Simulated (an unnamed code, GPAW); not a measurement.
# Geometry or basis: what sets the conductance of propane-1,3-diamine between two Au chains, part 2 of 3

Aim: the conductance of propane-1,3-diamine between two Au chains after relaxation, and whether geometry, basis or functional moves it most.

GPAW 26.7.0 and the unnamed code; unnamed-code plane waves; relaxation of the junction with the lead ends held; PAW set soft_1 (the session's first sound run).

So far, transmission at the Fermi level (one spin): step 3 (plane waves, PBE) 0.00177. Also open channels of the lead at the Fermi level (one spin): step 3 1.

### Step 4. GPAW, dzp

Localised orbitals split the wire into layers that couple to their neighbours alone, which is what the Green's function method needs; double zeta with polarisation is the usual level for numbers.

This step: GPAW LCAO, PAW setups; Landauer transmission from Green's functions with principal layers (ASE), zero bias (GPAW 26.7.0).

File run.py:

```python
import json
import numpy as np
from ase import Atoms
from ase.transport.calculators import TransportCalculator
from gpaw import GPAW, FermiDirac
from gpaw.lcao.tools import get_lcao_hamiltonian
from scipy.linalg import eigh

# The junction with lead layers at both ends, along the third cell vector
device = Atoms(
    ['Au', 'Au', 'Au', 'Au', 'Au', 'Au', 'H', 'H', 'N', 'H', 'H', 'C', 'H', 'H', 'C', 'C', 'H', 'H', 'N', 'H', 'H', 'Au', 'Au', 'Au', 'Au', 'Au', 'Au'],
    positions=[
        [4.97469, 4.50000, 1.30000],
        [4.97469, 4.50000, 3.90000],
        [4.97469, 4.50000, 6.50000],
        [4.97469, 4.50000, 9.10000],
        [6.08849, 4.51971, 11.48680],
        [5.25606, 4.49869, 13.89390],
        [3.79170, 3.71059, 15.95487],
        [3.87172, 5.34582, 15.98098],
        [4.44670, 4.49817, 15.96966],
        [5.88535, 3.52306, 17.14247],
        [5.97959, 5.28498, 17.16449],
        [5.28101, 4.43826, 17.20059],
        [3.73031, 3.63174, 18.47939],
        [3.85017, 5.39492, 18.51453],
        [4.44988, 4.46845, 18.49792],
        [5.27324, 4.38655, 19.79772],
        [5.99730, 5.21030, 19.85686],
        [5.84899, 3.45201, 19.83805],
        [4.43413, 4.44364, 21.02583],
        [3.88948, 5.31122, 21.03481],
        [3.75176, 3.68007, 21.01527],
        [5.23047, 4.34052, 23.10119],
        [6.04545, 4.17921, 25.51153],
        [4.97469, 4.50000, 27.89356],
        [4.97469, 4.50000, 30.49356],
        [4.97469, 4.50000, 33.09356],
        [4.97469, 4.50000, 35.69356]],
    cell=[[9.94938, 0.0, 0.0], [0.0, 9.0, 0.0], [0.0, 0.0, 36.99356]],
    pbc=True)

# One principal layer of the lead: the first 3 atoms of the device
lead = Atoms(
    ['Au', 'Au', 'Au'],
    positions=[
        [4.97469, 4.50000, 1.30000],
        [4.97469, 4.50000, 3.90000],
        [4.97469, 4.50000, 6.50000]],
    cell=[[9.94938, 0.0, 0.0], [0.0, 9.0, 0.0], [0.0, 0.0, 7.8]],
    pbc=True)

settings = dict(mode='lcao', basis='dzp', xc='PBE', h=0.18,
                occupations=FermiDirac(0.1), maxiter=250,
                mixer=dict(beta=0.1, nmaxold=8, weight=100.0),
                convergence=dict(density=0.0001))
energies = np.arange(-2, 2 + 1e-9, 0.025)
eta = 0.0001
n1, n2 = 1, 1
# k and -k transmit alike, so half of the mesh across the current serves
mesh = [(i, j) for i in range(n1) for j in range(n2) if (i, j) <= (-i % n1, -j % n2)]
weights = np.array([1 if (i, j) == (-i % n1, -j % n2) else 2 for i, j in mesh]) / (n1 * n2)

# [... helper functions left out ...]
fermi_lead = ground_state(lead, (1, 1, 15), 'lead.txt')
fermi_device = ground_state(device, (1, 1, 2), 'device.txt')
# [... loop over the mesh left out, but for ...]
        # Shift the lead onto the potential of the device's first layer
        shift = ((H[:, 0, 0] - H0[:, 0, 0]) / S0[0, 0]).real.mean()
# [...]
kT = 8.617333e-5 * 300
bias = [0.1, 0.2, 0.5, 1.0, 1.5, 2.0]
# [... integrals and printing left out ...]
```

Launch:

```
$ OMP_NUM_THREADS=1 OPENBLAS_NUM_THREADS=1 python run.py
```

This step gave:

```
conductance                                    : 0.002112 G₀
largest coupling past the next principal layer : 2.46e-7 eV
largest misfit of the first principal layer    : 0.1342 eV
shift that aligns the lead                     : -0.01624 eV
basis functions of the junction                : 295
basis functions of a principal layer           : 45
transmission at the Fermi level (one spin)     : 0.002089
```

One spin. Transmission, zone mean against energy, zero at the Fermi level:

```
energy (eV)  transmission, zone mean
     -2.000                   0.0194
     -1.800                  0.00206
     -1.600                   0.0169
     -1.400                  0.00317
     -1.325                    0.187
     -1.200                  0.00197
     -1.000                  0.00261
     -0.800                  0.00221
     -0.600                  0.00241
     -0.400                  0.00232
     -0.200                  0.00365
      0.000                  0.00209
      0.200                  0.00201
      0.400                  0.00214
      0.600                  0.00247
      0.800                  0.00290
      1.000                  0.00394
      1.200                  0.00536
      1.400                  0.00757
      1.600                   0.0109
      1.800                   0.0154
      2.000                   0.0202
```

Not self-consistent under bias; the bias window is split evenly. Current through one cell, from the zero-bias transmission against bias:

```
bias (V)  current through one cell, from the zero-bias transmission (nA)
   0.100                                                            16.4
   0.200                                                            33.6
   0.500                                                            93.5
   1.000                                                             182
   1.500                                                             278
   2.000                                                             394
```

Table of transmission of the three most open eigenchannels by energy, zero at the Fermi level:

```
energy (eV)  channel 1  channel 2  channel 3
     -2.000     0.0194     2.2e-6     5.1e-7
     -1.900     0.0180     2.5e-5     4.1e-7
     -1.800    0.00204     2.1e-5     5.3e-7
     -1.700     0.0122     4.2e-6     1.6e-7
     -1.600     0.0169     1.1e-6     8.4e-8
     -1.500    0.00329     2.3e-8     1.7e-8
     -1.400    0.00317     5.1e-6    4.9e-10
     -1.300     0.0455     1.7e-6     8.1e-9
     -1.200    0.00197     1.1e-6     5.0e-8
     -1.100    0.00317     4.3e-5     7.6e-7
     -1.000    0.00260     7.5e-6     3.3e-7
     -0.900    0.00264     2.7e-6     1.6e-7
     -0.800    0.00221     9.0e-7     5.6e-8
     -0.700    0.00249     3.7e-7     3.7e-8
     -0.600    0.00241     2.0e-7     2.3e-8
     -0.500    0.00236     1.2e-7     1.7e-8
     -0.400    0.00232     7.5e-8     1.4e-8
     -0.300    0.00222     5.0e-8     1.4e-8
     -0.200    0.00365     3.1e-8    5.8e-11
     -0.100    0.00230          0          0
      0.000    0.00209          0          0
      0.100    0.00201          0          0
      0.200    0.00201          0          0
      0.300    0.00205          0          0
      0.400    0.00214          0          0
      0.500    0.00228          0          0
      0.600    0.00247          0          0
      0.700    0.00271          0          0
      0.800    0.00290          0          0
      0.900    0.00344          0          0
      1.000    0.00394          0          0
      1.100    0.00457          0          0
      1.200    0.00536          0          0
      1.300    0.00634          0          0
      1.400    0.00757          0          0
      1.500    0.00907          0          0
      1.600     0.0109          0          0
      1.700     0.0130          0          0
      1.800     0.0154          0          0
      1.900     0.0179          0          0
      2.000     0.0202          0          0
```

At the Fermi level T is 0.00209 against 0.00177 in plane waves. Couplings past the next layer reach 2.5e-7 eV, small enough to drop; the matrix elements of the cell's first layer differ from the bulk lead's by up to 0.13 eV. That layer keeps its own values in the calculation, and only beyond it is the lead taken as perfect. The Fermi levels of lead and junction count from different zeros of potential, one for each periodic cell; with both set to zero, the small remaining shift is what aligns them. Without spin-orbit coupling, which is large for these atoms, channel counts and T are those of the scalar-relativistic bands. By hand: G = 0.002112 × 77.48 μS = 0.164 μS, a resistance of 6112 kΩ; at 0.1 V a linear junction would pass 0.0164 μA, and the integral over the bias window gives 0.0164 μA.

### Step 5. Single-zeta polarised basis

The second zeta is dropped, the polarisation orbitals stay.

run.py, as its differences from that of step 4:

```diff
@@ -52,3 +52,3 @@
 
-settings = dict(mode='lcao', basis='dzp', xc='PBE', h=0.18,
+settings = dict(mode='lcao', basis='szp(dzp)', xc='PBE', h=0.18,
                 occupations=FermiDirac(0.1), maxiter=250,
```

This step gave:

```
conductance                                    : 0.001839 G₀
largest coupling past the next principal layer : 2.47e-7 eV
largest misfit of the first principal layer    : 0.1306 eV
shift that aligns the lead                     : -0.01719 eV
basis functions of the junction                : 193
basis functions of a principal layer           : 27
transmission at the Fermi level (one spin)     : 0.001806
```

One spin. Table of transmission, zone mean by energy, zero at the Fermi level:

```
energy (eV)  transmission, zone mean
     -2.000                   0.0145
     -1.900                   0.0168
     -1.850                   0.0230
     -1.800                  0.00432
     -1.700                   0.0116
     -1.600                   0.0192
     -1.500                   0.0279
     -1.475                   0.0282
     -1.400                   0.0134
     -1.300                  0.00753
     -1.275                    0.162
     -1.200                   0.0120
     -1.100                  0.00151
     -1.000                  0.00156
     -0.900                  0.00214
     -0.800                  0.00192
     -0.700                  0.00165
     -0.600                  0.00160
     -0.500                  0.00160
     -0.400                  0.00159
     -0.300                  0.00147
     -0.200                  0.00258
     -0.100                  0.00234
      0.000                  0.00181
      0.100                  0.00189
      0.200                  0.00204
      0.300                  0.00224
      0.400                  0.00250
      0.500                  0.00283
      0.600                  0.00326
      0.700                  0.00380
      0.800                  0.00443
      0.900                  0.00535
      1.000                  0.00647
      1.100                  0.00789
      1.200                  0.00971
      1.300                   0.0120
      1.400                   0.0150
      1.500                   0.0187
      1.600                   0.0234
      1.700                   0.0290
      1.800                   0.0355
      1.900                   0.0426
      2.000                   0.0500
```

The conductance, 0.00184 G₀, lies 13 % below that of the dzp run.

### Step 6. GPAW, sz: basis = "sz(dzp)"

The minimal basis is the cheapest rung: no second zeta and no polarisation.

run.py, as its differences from that of step 5:

```diff
@@ -52,3 +52,3 @@
 
-settings = dict(mode='lcao', basis='szp(dzp)', xc='PBE', h=0.18,
+settings = dict(mode='lcao', basis='sz(dzp)', xc='PBE', h=0.18,
                 occupations=FermiDirac(0.1), maxiter=250,
```

This step gave:

```
conductance                                 : 0.002024 G₀
largest misfit of the first principal layer : 0.1207 eV
shift that aligns the lead                  : -0.02117 eV
basis functions of the junction             : 102
basis functions of a principal layer        : 18
transmission at the Fermi level (one spin)  : 0.001992
```

One spin. The transmission, zone mean by energy, zero at the Fermi level:

energy (eV), transmission, zone mean and a bar:
```
   -2.000      0.011 ##
   -1.925      0.017 ###
   -1.800      0.012 ##
   -1.600      0.024 #####
   -1.550      0.026 #####
   -1.400      0.002 
   -1.325      0.141 ##############################
   -1.200      0.003 
   -1.000      0.001 
   -0.800      0.001 
   -0.600      0.002 
   -0.400      0.002 
   -0.200      0.003 
    0.000      0.002 
    0.200      0.002 
    0.400      0.003 
    0.600      0.004 #
    0.800      0.005 #
    1.000      0.007 #
    1.200      0.010 ##
    1.400      0.016 ###
    1.600      0.024 #####
    1.800      0.037 ########
    2.000      0.051 ###########
```

The conductance, 0.00202 G₀, lies 4.2 % below that of the dzp run.

### Step 7. LDA in the dzp basis: xc = "LDA"

Back in the dzp basis, the functional changes from PBE to LDA, to set the spread between functionals beside that between bases.

run.py, as its differences from that of step 6:

```diff
@@ -52,3 +52,3 @@
 
-settings = dict(mode='lcao', basis='sz(dzp)', xc='PBE', h=0.18,
+settings = dict(mode='lcao', basis='dzp', xc='LDA', h=0.18,
                 occupations=FermiDirac(0.1), maxiter=250,
```

Numbers from this step:

```
conductance                                    : 0.002130 G₀
largest coupling past the next principal layer : 2.28e-7 eV
largest misfit of the first principal layer    : 0.1212 eV
shift that aligns the lead                     : -0.01034 eV
basis functions of the junction                : 295
basis functions of a principal layer           : 45
transmission at the Fermi level (one spin)     : 0.002096
```

One spin. The transmission, zone mean by energy, zero at the Fermi level:

energy (eV), log10 transmission, zone mean and a bar from the least value:
```
   -2.000       -1.8 ###############
   -1.800       -2.6 ###
   -1.600       -1.8 ###############
   -1.525       -1.7 ################
   -1.400       -2.8 
   -1.300       -0.7 ##############################
   -1.200       -2.2 #########
   -1.000       -2.5 #####
   -0.800       -2.5 ####
   -0.600       -2.6 ###
   -0.400       -2.6 ###
   -0.200       -2.4 #####
    0.000       -2.7 ##
    0.200       -2.7 ##
    0.400       -2.7 ##
    0.600       -2.6 ###
    0.800       -2.5 ####
    1.000       -2.4 ######
    1.200       -2.3 ########
    1.400       -2.1 ##########
    1.600       -2.0 ############
    1.800       -1.8 ##############
    2.000       -1.7 ################
```

The conductance, 0.00213 G₀, lies 0.9 % above that of the dzp run.

### Step 8. The structure as built: geometry = "as built"

The dzp basis with PBE on the structure as first built shows what the relaxation was worth.

run.py, as its differences from that of step 7:

```diff
@@ -16,21 +16,21 @@
         [4.97469, 4.50000, 9.10000],
-        [6.08849, 4.51971, 11.48680],
-        [5.25606, 4.49869, 13.89390],
-        [3.79170, 3.71059, 15.95487],
-        [3.87172, 5.34582, 15.98098],
-        [4.44670, 4.49817, 15.96966],
-        [5.88535, 3.52306, 17.14247],
-        [5.97959, 5.28498, 17.16449],
-        [5.28101, 4.43826, 17.20059],
-        [3.73031, 3.63174, 18.47939],
-        [3.85017, 5.39492, 18.51453],
-        [4.44988, 4.46845, 18.49792],
-        [5.27324, 4.38655, 19.79772],
-        [5.99730, 5.21030, 19.85686],
-        [5.84899, 3.45201, 19.83805],
-        [4.43413, 4.44364, 21.02583],
-        [3.88948, 5.31122, 21.03481],
-        [3.75176, 3.68007, 21.01527],
-        [5.23047, 4.34052, 23.10119],
-        [6.04545, 4.17921, 25.51153],
+        [4.97469, 4.50000, 11.70000],
+        [4.97469, 4.50000, 14.30000],
+        [3.33807, 3.68582, 16.02898],
+        [3.33807, 5.31417, 16.02898],
+        [3.95164, 4.50000, 16.03017],
+        [5.41922, 3.61774, 17.22558],
+        [5.41922, 5.38226, 17.22559],
+        [4.77006, 4.50000, 17.23836],
+        [3.25000, 3.61695, 18.49678],
+        [3.25000, 5.38303, 18.49678],
+        [3.90211, 4.49999, 18.49678],
+        [4.77006, 4.49999, 19.75519],
+        [5.41922, 5.38225, 19.76797],
+        [5.41922, 3.61774, 19.76797],
+        [3.95164, 4.50000, 20.96339],
+        [3.33807, 5.31417, 20.96458],
+        [3.33807, 3.68582, 20.96458],
+        [4.97469, 4.50000, 22.69356],
+        [4.97469, 4.50000, 25.29356],
         [4.97469, 4.50000, 27.89356],
@@ -52,3 +52,3 @@
 
-settings = dict(mode='lcao', basis='dzp', xc='LDA', h=0.18,
+settings = dict(mode='lcao', basis='dzp', xc='PBE', h=0.18,
                 occupations=FermiDirac(0.1), maxiter=250,
```

Numbers from this step:

| Item | Value |
| --- | --- |
| conductance | 0.02299 G₀ |
| largest coupling past the next principal layer | 2.46e-7 eV |
| largest misfit of the first principal layer | 0.04993 eV |
| shift that aligns the lead | -0.01421 eV |
| transmission at the Fermi level (one spin) | 0.02268 |

One spin. Table of transmission, zone mean by energy, zero at the Fermi level:

energy (eV), transmission, zone mean and a bar:
```
   -2.000     0.0173 ############
   -1.900     0.0182 ############
   -1.800     0.0190 #############
   -1.700     0.0197 #############
   -1.600     0.0203 ##############
   -1.500     0.0211 ##############
   -1.400     0.0221 ###############
   -1.300     0.0243 ################
   -1.200     0.0331 ######################
   -1.175     0.0445 ##############################
   -1.100     0.0310 #####################
   -1.000     0.0268 ##################
   -0.900     0.0269 ##################
   -0.800     0.0273 ##################
   -0.700     0.0272 ##################
   -0.600     0.0264 ##################
   -0.500     0.0260 ##################
   -0.400     0.0269 ##################
   -0.300     0.0280 ###################
   -0.200     0.0283 ###################
   -0.125     0.0344 #######################
   -0.100     0.0307 #####################
    0.000     0.0227 ###############
    0.100     0.0184 ############
    0.200     0.0153 ##########
    0.300     0.0128 #########
    0.400     0.0108 #######
    0.500     0.0091 ######
    0.600     0.0077 #####
    0.700     0.0066 ####
    0.800     0.0055 ####
    0.900     0.0047 ###
    1.000     0.0040 ###
    1.100     0.0033 ##
    1.200     0.0027 ##
    1.300     0.0022 #
    1.400     0.0017 #
    1.500     0.0013 #
    1.600     0.0009 #
    1.700     0.0006 
    1.800     0.0003 
    1.900     0.0001 
    2.000     0.0000
```

The conductance, 0.0230 G₀, lies a factor of 11 above that of the dzp run.

### Step 9. All levels side by side

Times are wall times on the hardware named with each run. The runs compared:

```
no.      run  conductance (G₀)     time  memory (GiB)
  1   pw PBE          0.001781  1.9 min           5.0
  2      dzp          0.002112        -             -
  3      szp          0.001839        -             -
  4       sz          0.002024        -             -
  5  dzp LDA          0.002130        -             -
  6  asbuilt           0.02299        -             -
```

(Part 2 of 3 ends here.)

[Logs are printed without paths, hosts, clocks, repeated set-up lines and the standing remarks that a program may print on its own settings, such as how far it seeks lower states.]

[Hosts, paths, dates, database ids (printed as entryN), source tags and the programs' standing remarks are cut or masked in the printed files.]
